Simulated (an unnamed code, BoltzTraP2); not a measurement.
## BiB (invented, wurtzite type): band edges, effective masses and transport

How do electrons and holes move in BiB (invented, wurtzite type)? Find the band edges, their curvature and the transport coefficients against doping.

Program: the unnamed code. Level of theory: DFT PBE, scalar-relativistic, plane waves, PAW. Results are calculated unless marked as measured.

## (1) Starting point

It takes space group P6_3mc (No. 186, hexagonal). The conventional cell has a = 3.838 Å, b = 3.838 Å, c = 6.267 Å, α = 90.00°, β = 90.00°, γ = 120.00°. Nearest to B lie 4 Bi at 2.35 Å. Nearest to Bi lie 4 B at 2.35 Å. Farther neighbours are not listed.

## (2) A first look on a coarse mesh

A cheap first run: it tells metal from semiconductor and sets the mesh and the occupations of what follows.

File input.yaml:

```yaml
crystal:
  lattice:
    - [3.837532, 0.0, 0.0]
    - [-1.918766, 3.3234, 0.0]
    - [0.0, 0.0, 6.26669]
  atoms:
    - { symbol: B, position: [0.333333, 0.666667, 0.0] }
    - { symbol: B, position: [0.666667, 0.333333, 0.5] }
    - { symbol: Bi, position: [0.333333, 0.666667, 0.375] }
    - { symbol: Bi, position: [0.666667, 0.333333, 0.875] }
kpoints:
  mp_grid: { grid: [6, 6, 4] }
hamiltonian:
  xc: pbe
scf:
  occupations: { method: gaussian, width: 0.1 }
output:
  forces: true
  stress: true
  eigenvalues: true
```

Command:

```bash
> dft run input.yaml --threads 2 --pin off --max-ram 5120MiB --backend cpu --events-out ev --progress --plain --runs-dir out
```

Numbers of over 12 decimals in the logs are rounded to 6 here.

The program printed:

```text
Warning: the atoms were moved onto the symmetric positions of the space group found under crystal.symmetry.tolerance 1.0e-5 (fractional; no operation is sought that the atoms, as they stand in a round, miss by more than twice it, and no atom is moved by as much as it), and the run uses the moved positions. Before a round's move an operation carried an atom to 3.84e-6 Å from where it should land, the largest such dist [...]
Engine: dft, aarch64-unknown-linux-gnu
Pseudopotentials: kind: paw
Pseudopotential: B, paw, valence charge 3, recommended cutoff 420 eV (normal), B.paw
Pseudopotential: Bi, paw, valence charge 15, recommended cutoff 420 eV (normal), Bi.paw
Functional definition: PBE
  parameter kappa = 0.804
  parameter beta = 0.066725
  exchange = pbe_x(kappa = kappa, mu = beta*pi^2/3)
  correlation = pbe_c(beta = beta)
Crystal: 4 atoms, lattice volume = 79.923 Å³
Basis set: ecut = 420 eV, 1545 PW (Γ), exchange–correlation on 54×54×90 points (8 copies of the dense FFT grid, shifted against one another)
Bands: 22, of which v1, the nominal top of the filled ones, is band 18 counted from 1 (17 counted from 0)
Symmetry: 12 space group operations
Space group: P63mc (ITA 186), of the structure as read, at distance tolerance 4.3e-5 Å
k-points: 21 of 144 (time reversal used)
Non-local potential: B, projectors of the file, l = 0: 2, l = 1: 2, l = 2: 1
Non-local potential: Bi, projectors of the file, l = 0: 2, l = 1: 2, l = 2: 2, l = 3: 2
PAW form: soft (Blöchl's): semilocal exchange-correlation on the pseudo side does not see the compensation charge
PAW one-centre angular grid: B, 110 points (default); XC on 64 Gauss nodes
PAW one-centre angular grid: Bi, 590 points (default); XC on 64 Gauss nodes
Initial density: superposition of atomic densities (neutral atoms: chi_scale 0, normalization atom), corrected by the library's trained network
Initial wavefunctions: pseudopotential atomic-orbital guess
Functional: x = pbe(κ = 0.804, μ = 0.219515), c = pbe(β = 0.066725)
SCF iter   1: F=—  HF=-25101.636389 eV  |F-HF|=—  |Δ(HF+E_count)|=         —  Δρ=2.43e-3  dr2=5.12e-3  ethr=1.77e-3  ⟨swp⟩=5.9  Hψ=2251  notcnv=0
preconditioner: auto → Kerker (q_TF=auto, 2.389 Å⁻¹)  [metal: Δε(μ)=0.092 eV  Ē_g=18.247 eV  σ=0.100 eV  W_gap=0.47  n_scr=22 (ndim 8)  ℏωp=24.9 eV  f_vac=0.006  D(μ)=0.18/eV (n_scr^D=0)]
SCF iter   2: F=—  HF=-25101.635245 eV  |F-HF|=—  |Δ(HF+E_count)|=   1.14e-3  Δρ=1.36e-3  dr2=1.45e-3  ethr=1.42e-5  ⟨swp⟩=2.1  Hψ=960  notcnv=0
SCF iter   3: F=—  HF=-25101.635666 eV  |F-HF|=—  |Δ(HF+E_count)|=   4.20e-4  Δρ=3.66e-4  dr2=1.06e-4  ethr=4.02e-6  ⟨swp⟩=2.0  Hψ=615  notcnv=0
SCF iter   4: F=—  HF=-25101.635729 eV  |F-HF|=—  |Δ(HF+E_count)|=   6.38e-5  Δρ=1.25e-4  dr2=1.35e-5  ethr=2.94e-7  ⟨swp⟩=2.0  Hψ=645  notcnv=0
SCF iter   5: F=—  HF=-25101.635759 eV  |F-HF|=—  |Δ(HF+E_count)|=   2.92e-5  Δρ=3.38e-5  dr2=9.63e-7  ethr=3.74e-8  ⟨swp⟩=2.0  Hψ=640  notcnv=0
SCF iter   6: F=-25101.635759 eV  HF=-25101.635759 eV  |F-HF|=2.24e-8  |Δ(HF+E_count)|=   5.27e-7  Δρ=5.09e-6  dr2=1.73e-8  ethr=2.78e-10  ⟨swp⟩=4.1  Hψ=2268  notcnv=0
SCF 1 converged in 6 iterations: F = -25101.635759 eV  dr2 = 1.73e-8
  greatest PAW one-centre occupation: 0.987 electrons in one spin orbital (limit 2), on the Bi atom at site 3 (counted from 0), in its partial waves of l = 2
SCF converged after 6 iterations
Free energy (F): -25101.635759 eV
Harris-Foulkes:  -25101.635759 eV  (|F-HF|=2.24e-8)
Internal energy: -25101.634851 eV  (E = F + TS)
E sigma→0 (E₀):  -25101.635305 eV
Entropy (-TS):   -0.000908 eV (-0.227 meV/atom)
Fermi energy:    11.257829 eV
--- Per-component energies (eV) ---
  E_band       = -162.659181
  E_kinetic    = 699.109737
  E_local      = -3053.637072  (includes V_loc(G=0)·N_el)
  E_nonlocal   = 1144.536835
  E_hartree    = 994.875878
  E_xc         = -362.321635
  E_vxc        = -359.717168  (∫ρ·V_xc dr)
  E_paw        = -21488.057127  (= ΣΔE_a)
  E_vpaw       = -582.703087  (= ΣTr[D̂ρ^β])
  E_aug_tail   = -0.000864  (compensation charges beyond the density's cutoff)
  E_ewald      = -3036.140605
  E_smearing   = -0.000908  (= −TS)
  E_closure    = 0.000000  (closes the sum)
  Σ components = -25101.635759   (vs F -25101.635759, Δ=0.00e0)
--- Forces (eV/Å), atoms counted from 1 ---
  atom   1  B      0.00000000     0.00000000    -0.04353510
  atom   2  B     -0.00000000    -0.00000000    -0.04353510
  atom   3  Bi     0.00000000     0.00000000     0.04355708
  atom   4  Bi     0.00000000    -0.00000000     0.04355708
  max |Σ_I F_I| component: 4.40e-5 eV/Å
--- Stress (GPa, compression-positive) ---
        3.445207       0.000000       0.000000
       -0.000000       3.445207       0.000000
        0.000000       0.000000       5.035456
  P = ⅓ Tr σ = 3.9753 GPa (39.753 kbar)
--- Band table (eV; the first three rows and the last of 21) ---
  k-point 0: bands = [... 14 lower, 9.3732, 10.9844, 11.1946, 11.1946, 11.2819, 11.8348, 13.7267, 13.7267]
  k-point 1: bands = [... 14 lower, 9.5672, 9.5672, 10.8019, 10.8019, 11.4608, 12.6435, 14.1082, 14.1082]
  k-point 2: bands = [... 14 lower, 10.1028, 10.1028, 10.1028, 10.1028, 11.9927, 11.9927, 14.8828, 14.8828]
  k-point 20: bands = [... 14 lower, 6.1625, 6.1625, 8.8074, 8.8074, 12.7367, 12.7367, 15.2663, 15.2663]
```

Wall time 1.4 s (2 threads of Arm Neoverse V2, shared host); peak memory 0.3 GiB.

Numbers from this step:

* free energy: -25101.6358 eV
* energy at zero smearing: -25101.6353 eV
* smearing term TS: 9.08e-4 eV
* pressure: 3.975 GPa
* energy per atom: -6275.4088 eV
* volume per atom: 19.98 Å³
* VBM k: 0, 0, 0
* CBM k: 0, 0, 0
* gap on the ground-state mesh: 0.08734 eV
* direct gap on the ground-state mesh: 0.08734 eV

The cell starts compressed (4.0 GPa), and the mesh shows a gap of 0.09 eV.

## (3) Relaxing the structure, k-mesh 12×12×6, smearing width 0.01 eV

Band edges move by tens of meV for each per cent of volume, so cell and ions are relaxed before anything is read from the bands.

input.yaml, the sections that differ from step 2:

```yaml
kpoints:
  mp_grid: { grid: [12, 12, 6] }
scf:
  occupations: { method: gaussian, width: 0.01 }
relax:
  adjacent_minimum: "off"
  f_tol: 0.005
  max_steps: 80
  cell: { stress_tol: 0.05 }
# crystal, hamiltonian, output: as in step 2
```

The program printed:

```text
[...]
Crystal: 4 atoms, lattice volume = 79.923 Å³
Basis set: ecut = 420 eV, 1545 PW (Γ), exchange–correlation on 54×54×90 points (8 copies of the dense FFT grid, shifted against one another)
Bands: 22, of which v1, the nominal top of the filled ones, is band 18 counted from 1 (17 counted from 0)
Symmetry: 12 space group operations
[...]
k-points: 76 of 864 (time reversal used)
[...]
SCF iter   1: F=—  HF=-25101.666390 eV  |F-HF|=—  |Δ(HF+E_count)|=         —  Δρ=2.36e-3  dr2=5.52e-3  ethr=1.77e-3  ⟨swp⟩=6.2  Hψ=8362  notcnv=0
[...]
SCF iter   6: F=-25101.665433 eV  HF=-25101.665433 eV  |F-HF|=6.84e-10  |Δ(HF+E_count)|=   3.23e-7  Δρ=2.74e-6  dr2=5.60e-9  ethr=2.78e-10  ⟨swp⟩=6.0  Hψ=8046  notcnv=0
SCF 1 converged in 6 iterations: F = -25101.665433 eV  dr2 = 5.60e-9
[...]
relax step   1: F+E_penalty+E_count = -25101.66543328 eV  Δ(F+E_penalty+E_count) = +0.000e0 eV  max|allowed force component| = 4.523e-2 eV/Å  Δτ_max = 0.0000 Å  P = +4.014 GPa  Ω = 79.923 Å³  (6 SCF iters, dr2 threshold 1.00e-7 eV, accepted)
Crystal: 4 atoms, lattice volume = 85.763 Å³
Basis set: ecut = 420 eV, 1689 PW (Γ), exchange–correlation on 54×54×90 points (8 copies of the dense FFT grid, shifted against one another)
[...]
iter 1 solved again at ethr=3.00e-4 eV; its pass at ethr=3.10e-3 eV (dr2=1.08e-1 eV) is discarded
[...]
SCF iter   7: F=-25101.696302 eV  HF=-25101.696302 eV  |F-HF|=6.50e-8  |Δ(HF+E_count)|=   1.79e-6  Δρ=7.17e-6  dr2=6.64e-8  ethr=1.11e-9  ⟨swp⟩=6.5  Hψ=8058  notcnv=0
SCF 2 converged in 7 iterations: F = -25101.696302 eV  dr2 = 6.64e-8
[...]
relax step   2: F+E_penalty+E_count = -25101.69630205 eV  Δ(F+E_penalty+E_count) = -3.087e-2 eV  max|allowed force component| = 1.272e-1 eV/Å  Δτ_max = 0.0108 Å  P = -1.529 GPa  Ω = 85.763 Å³  energy of the carried Pulay correction = -3.036e-3 eV  (7 SCF iters, dr2 threshold 4.00e-7 eV, accepted)
Crystal: 4 atoms, lattice volume = 84.361 Å³
Basis set: ecut = 420 eV, 1665 PW (Γ), exchange–correlation on 54×54×90 points (8 copies of the dense FFT grid, shifted against one another)
[...]
SCF iter   6: F=-25101.712108 eV  HF=-25101.712107 eV  |F-HF|=1.25e-7  |Δ(HF+E_count)|=   2.55e-6  Δρ=1.05e-5  dr2=1.18e-7  ethr=1.11e-9  ⟨swp⟩=6.7  Hψ=8055  notcnv=0
SCF 3 converged in 6 iterations: F = -25101.712108 eV  dr2 = 1.18e-7
relax step   3: F+E_penalty+E_count = -25101.71210759 eV  Δ(F+E_penalty+E_count) = -1.581e-2 eV  max|allowed force component| = 4.554e-2 eV/Å  Δτ_max = 0.0141 Å  P = -0.379 GPa  Ω = 84.361 Å³  energy of the carried Pulay correction = -2.326e-3 eV  (6 SCF iters, dr2 threshold 4.00e-7 eV, accepted)
[...]
relax step   4: F+E_penalty+E_count = -25101.71372441 eV  Δ(F+E_penalty+E_count) = -1.617e-3 eV  max|allowed force component| = 2.678e-3 eV/Å  Δτ_max = 0.0037 Å  P = -0.011 GPa  Ω = 83.912 Å³  energy of the carried Pulay correction = -2.097e-3 eV  (5 SCF iters, dr2 threshold 4.00e-7 eV, accepted)
[...]
SCF iter   6: F=-25101.715984 eV  HF=-25101.715984 eV  |F-HF|=4.00e-11  |Δ(HF+E_count)|=  2.11e-10  Δρ=8.82e-8  dr2=5.37e-12  ethr=1.00e-12  ⟨swp⟩=4.9  Hψ=6179  notcnv=0
SCF 5 converged in 6 iterations: F = -25101.715984 eV  dr2 = 5.37e-12
relax step   5: F+E_penalty+E_count = -25101.71598433 eV  Δ(F+E_penalty+E_count) = -2.260e-3 eV  max|allowed force component| = 2.624e-3 eV/Å  Δτ_max = 0.0000 Å  P = +0.003 GPa  Ω = 83.912 Å³  stress off target by 1.51e-2 GPa  SCF on the basis re-selected at this cell (its energy is not comparable with the rows above)  (6 SCF iters)
basis re-selected at this cell: Δ(F+E_penalty+E_count) = -2.260e-3 eV, ΔP = +0.014 GPa vs the last step (what re-selecting the basis moved, of the pressure what is left beyond the Pulay correction that the steps carried, after the strain that the cell walked since its last selection, with what the two solves' SCF thresholds leave and, on support functions, any second-order correction that the steps lacked; it is no m [...]
SCF converged after 6 iterations
Free energy (F): -25101.715984 eV
[...]
Internal energy: -25101.715981 eV  (E = F + TS)
E sigma→0 (E₀):  -25101.715982 eV
Entropy (-TS):   -0.000004 eV (-0.001 meV/atom)
Fermi energy:    10.446182 eV
[...]
--- Forces (eV/Å), atoms counted from 1 ---
  atom   1  B     -0.00000000     0.00000000     0.00262393
  atom   2  B      0.00000000    -0.00000000     0.00262393
  atom   3  Bi    -0.00000000     0.00000000    -0.00262370
  atom   4  Bi     0.00000000    -0.00000000    -0.00262370
  max |Σ_I F_I| component: 4.70e-7 eV/Å
--- Stress (GPa, compression-positive) ---
       -0.003050      -0.000000       0.000000
       -0.000000      -0.003050       0.000000
        0.000000       0.000000       0.015110
  P = ⅓ Tr σ = 0.0030 GPa (0.030 kbar)
--- Band table (eV; the first three rows and the last of 76) ---
  k-point 0: bands = [... 14 lower, 8.7502, 10.2247, 10.4324, 10.4324, 10.4577, 10.6528, 12.9617, 12.9617]
  k-point 1: bands = [... 14 lower, 8.8312, 8.8931, 10.2573, 10.2573, 10.5339, 11.5360, 13.1358, 13.1358]
  k-point 2: bands = [... 14 lower, 9.0660, 9.0660, 9.8605, 9.8605, 10.7613, 11.5515, 13.5504, 13.5504]
  k-point 75: bands = [... 14 lower, 5.6700, 5.6700, 8.1383, 8.1383, 11.8078, 11.8078, 14.4592, 14.4592]
--- Relaxed structure (4 steps of the walk, 4 accepted, 1 SCFs on fresh bases) ---
  F+E_penalty+E_count = -25101.71598433 eV   max|allowed force component| = 2.624e-3 eV/Å   (the final SCF, on the basis selected at the relaxed cell)
  cell:  # Å, volume = 83.9125 Å³
    - [3.888694, 0, 2.026957563645129e-17]
    - [-1.944347, 3.367708, -1.0134787818225643e-17]
    - [3.3100219298272247e-17, 0, 6.407498]
  atoms:
    - { symbol: B, position: [0.333333, 0.666667, 8.070541182619883e-5] }
    - { symbol: B, position: [0.666667, 0.333333, 0.500081] }
    - { symbol: Bi, position: [0.333333, 0.666667, 0.374919] }
    - { symbol: Bi, position: [0.666667, 0.333333, 0.874919] }
```

The job ended after 30 s (2 threads; peak memory 0.41 GiB; 59 s of CPU time).

The steps of the relaxation:

| step | energy less that of the first step (eV) | largest force component (eV/Å) | pressure (GPa) | volume (Å³) |
| --- | --- | --- | --- | --- |
| 1 | 0.0000 | 0.0452 | 4.01 | 79.92 |
| 2 | -0.0309 | 0.1272 | -1.53 | 85.76 |
| 3 | -0.0467 | 0.0455 | -0.38 | 84.36 |
| 4 | -0.0483 | 0.0027 | -0.01 | 83.91 |
| 5* | -0.0506 | 0.0026 | 0.00 | 83.91 |

Relaxation steps marked * repeat the geometry before them on a plane-wave basis chosen anew for their cell, so energy and pressure can jump there.

The run keeps the 12 symmetry operations that it works with, so distortions that break them were not tested.

| conventional cell, symmetrised | before | after | change |
| --- | --- | --- | --- |
| a (Å) | 3.838 | 3.889 | +1.3 % |
| b (Å) | 3.838 | 3.889 | +1.3 % |
| c (Å) | 6.267 | 6.407 | +2.2 % |
| volume (Å³/atom) | 19.98 | 20.98 | +5.0 % |

Final coordinates:

```xyz
4
Lattice="3.8887 0.0000 0.0000 -1.9443 3.3677 0.0000 0.0000 0.0000 6.4075" Properties=species:S:1:pos:R:3 pbc="T T T"
B     0.0000    2.2451    0.0005
B     1.9443    1.1226    3.2043
Bi    0.0000    2.2451    2.4023
Bi    1.9443    1.1226    5.6060
```

This step gave:

```yaml
free_energy: -25101.7160 eV
pressure: 0.003003 GPa
energy_per_atom: -6275.4290 eV
volume_per_atom: 20.98 Å³
gap_on_the_ground_state_mesh: 0.02527 eV
direct_gap_on_the_ground_state_mesh: 0.02527 eV
```

The relaxation ends with a largest force component of 0.0026 eV/Å and a pressure of 0.00 GPa.

## (4) Relaxing the structure, k-mesh 12×12×8, smearing width 0.1 eV

This relaxation starts from the cell in which the run before ended, with a plane-wave basis chosen for that cell.

File input.yaml:

```yaml
crystal:
  lattice:
    - [3.888693714, 0.0, 0.0]
    - [-1.944346857, 3.3677075438, 0.0]
    - [0.0, 0.0, 6.4074977329]
  atoms:
    - { symbol: B, position: [0.3333333333, 0.6666666667, 8.07054e-05] }
    - { symbol: B, position: [0.6666666667, 0.3333333333, 0.5000807054] }
    - { symbol: Bi, position: [0.3333333333, 0.6666666667, 0.3749192946] }
    - { symbol: Bi, position: [0.6666666667, 0.3333333333, 0.8749192946] }
kpoints:
  mp_grid: { grid: [12, 12, 8] }
hamiltonian:
  xc: pbe
scf:
  occupations: { method: gaussian, width: 0.1 }
output:
  forces: true
  stress: true
  eigenvalues: true
  write_density: true
  write_potential: true
  elf: true
  volumetric_format: npy
relax:
  adjacent_minimum: "off"
  f_tol: 0.005
  max_steps: 80
  cell: { stress_tol: 0.05 }
```

The program printed:

```text
[...]
Crystal: 4 atoms, lattice volume = 83.912 Å³
Basis set: ecut = 420 eV, 1677 PW (Γ), exchange–correlation on 54×54×90 points (8 copies of the dense FFT grid, shifted against one another)
Bands: 22, of which v1, the nominal top of the filled ones, is band 18 counted from 1 (17 counted from 0)
Symmetry: 12 space group operations
[...]
k-points: 95 of 1152 (time reversal used)
[...]
--- Relaxed structure (1 steps of the walk, 1 accepted, 1 SCFs on fresh bases) ---
[...]
cell:  # Å, volume = 83.9125 Å³
    - [3.888694, 0.0, 0.0]
    - [-1.944347, 3.367708, 0.0]
    - [0.0, 0.0, 6.4074977329]
  atoms:
    - { symbol: B, position: [0.333333, 0.666667, 8.070540000000001e-5] }
    - { symbol: B, position: [0.666667, 0.333333, 0.5000807054] }
    - { symbol: Bi, position: [0.333333, 0.666667, 0.3749192946] }
    - { symbol: Bi, position: [0.666667, 0.333333, 0.8749192946] }
[key lines of the parts left out:]
SCF converged after 5 iterations
Free energy (F): -25101.716311 eV
Fermi energy:    10.452331 eV
P = ⅓ Tr σ = 0.0149 GPa (0.149 kbar)
```

Elapsed: 17 s, on 2 threads; peak memory 0.43 GiB; 32 s of CPU time.

Little changed from the start: no atom moved by 0.005 Å and no cell edge by 0.1 %.

This step gave:

```
free energy                         : -25101.7163 eV
energy at zero smearing             : -25101.7162 eV
pressure                            : 0.01490 GPa
gap on the ground-state mesh        : 0.02558 eV
direct gap on the ground-state mesh : 0.02558 eV
```

Between step 3 and this run (k-mesh 12×12×8 and smearing width 0.1 eV) the value for the gap on the ground-state mesh moves from 0.0253 eV to 0.0256 eV.

## (5) Tighter thresholds

The runs that follow take small differences, which need a base closer to rest than an ordinary relaxation gives.

input.yaml, the sections that differ from step 4:

```yaml
scf:
  occupations: { method: fermi_dirac, width: 0.025 }
output:
  forces: true
  stress: true
  eigenvalues: true
relax:
  adjacent_minimum: "off"
  f_tol: 0.001
  max_steps: 60
  cell: { stress_tol: 0.01 }
# crystal, kpoints, hamiltonian: as in step 4
```

The program printed:

```text
[...]
Crystal: 4 atoms, lattice volume = 83.912 Å³
Basis set: ecut = 420 eV, 1677 PW (Γ), exchange–correlation on 54×54×90 points (8 copies of the dense FFT grid, shifted against one another)
Bands: 22, of which v1, the nominal top of the filled ones, is band 18 counted from 1 (17 counted from 0)
Symmetry: 12 space group operations
[...]
k-points: 95 of 1152 (time reversal used)
[...]
--- Relaxed structure (3 steps of the walk, 2 accepted, 1 SCFs on fresh bases) ---
[...]
cell:  # Å, volume = 83.9257 Å³
    - [3.888872, 0.0, 0]
    - [-1.944436, 3.367862, 0]
    - [0, 0, 6.407922]
  atoms:
    - { symbol: B, position: [0.333333, 0.666667, 9.322047131192588e-5] }
    - { symbol: B, position: [0.666667, 0.333333, 0.500093] }
    - { symbol: Bi, position: [0.333333, 0.666667, 0.374907] }
    - { symbol: Bi, position: [0.666667, 0.333333, 0.874907] }
[key lines of the parts left out:]
SCF converged after 5 iterations
Free energy (F): -25101.716222 eV
Fermi energy:    10.448938 eV
P = ⅓ Tr σ = -0.0000 GPa (-0.000 kbar)
```

Elapsed: 29 s, on 2 threads; peak memory 0.44 GiB; 57 s of CPU time.

Little changed from the start: no atom moved by 0.005 Å and no cell edge by 0.1 %.

Numbers from this step:

```
free energy                         : -25101.7162 eV
pressure                            : -2.54e-5 GPa
gap on the ground-state mesh        : 0.02521 eV
direct gap on the ground-state mesh : 0.02521 eV
```

(Continued in part 2 of 3.)

[Launcher and loader lines and one remark on files are left out of these logs.]

[Logs are printed without paths, hosts, clocks, repeated set-up lines and the standing remarks that a program may print on its own settings, such as how far it seeks lower states.]

[Hosts, paths, dates, database ids (printed as entryN), source tags and the programs' standing remarks are cut or masked in the printed files.]
